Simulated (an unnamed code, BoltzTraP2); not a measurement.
## Band extrema and thermoelectric coefficients of CdSnS2 (invented, alpha-NaFeO2 type): cost of one run

unnamed code; DFT PBE, scalar-relativistic, plane waves, PAW. The cell holds 4 atoms.

Contents of input.yaml:

```yaml
crystal:
  lattice:
    - [2.0171080343, 1.1645780349, 6.5074767868]
    - [-2.0171080343, 1.1645780349, 6.5074767868]
    - [0.0, -2.3291555649, 6.5074768772]
  atoms:
    - { symbol: Cd, position: [1.0, 0.0, 0.0] }
    - { symbol: Sn, position: [0.5, 0.5, 0.5] }
    - { symbol: S, position: [0.255901545, 0.255901545, 0.255901545] }
    - { symbol: S, position: [0.744098455, 0.744098455, 0.744098455] }
kpoints:
  mp_grid: { grid: [12, 12, 12] }
hamiltonian:
  xc: pbe
scf:
  occupations: { method: gaussian, width: 0.02 }
output:
  forces: true
  stress: true
  eigenvalues: true
relax:
  adjacent_minimum: "off"
  f_tol: 0.005
  max_steps: 80
  cell: { stress_tol: 0.05 }
```

On the command line:

```bash
$ dft run input.yaml --threads 2 --pin off --max-ram 5120MiB --backend cpu --events-out ev --progress --plain --runs-dir out
```

The cutoff in use is 420 eV. For reference, a run of the same kind (4 atoms, 32 k-points, 28 bands and 1,779 plane waves; 30 SCF cycles) took 9.9 s and 0.49 GiB on the same hardware.

What time and memory should one allow on 2 threads of Intel Xeon Platinum 8375C at 2.90GHz (Ice Lake), shared host?

A cutoff of 420 eV is a sphere of radius 10.5 Å⁻¹, so a cell of 92 Å³ holds about V·G³/6π² = 1,792 plane waves. At two electrons a band, the 46 electrons need 23 bands, and 5 more are carried. Symmetry cuts the 12×12×12 mesh from 1728 to 189 points. The run has 189 k-points, 28 bands and 1,779 plane waves. Taking the work of a cycle as k-points × spins × bands × plane waves, that is 5.9 times the reference, or 59 s at the reference's 30 cycles. The run needed 18 SCF cycles over 4 ionic steps, which makes it about 35 s. One copy of the wavefunctions takes 0.14 GiB at 16 bytes a coefficient, against 0.024 GiB in the reference; grids, projectors and work arrays come on top. Measured: about 31 s, with a peak of 0.72 GiB. The estimate holds within 25 %.

[Launcher and loader lines and one remark on files are left out of these logs.]

[Logs are printed without paths, hosts, clocks, repeated set-up lines and the standing remarks that a program may print on its own settings, such as how far it seeks lower states.]

[Hosts, paths, dates, database ids (printed as entryN), source tags and the programs' standing remarks are cut or masked in the printed files.]
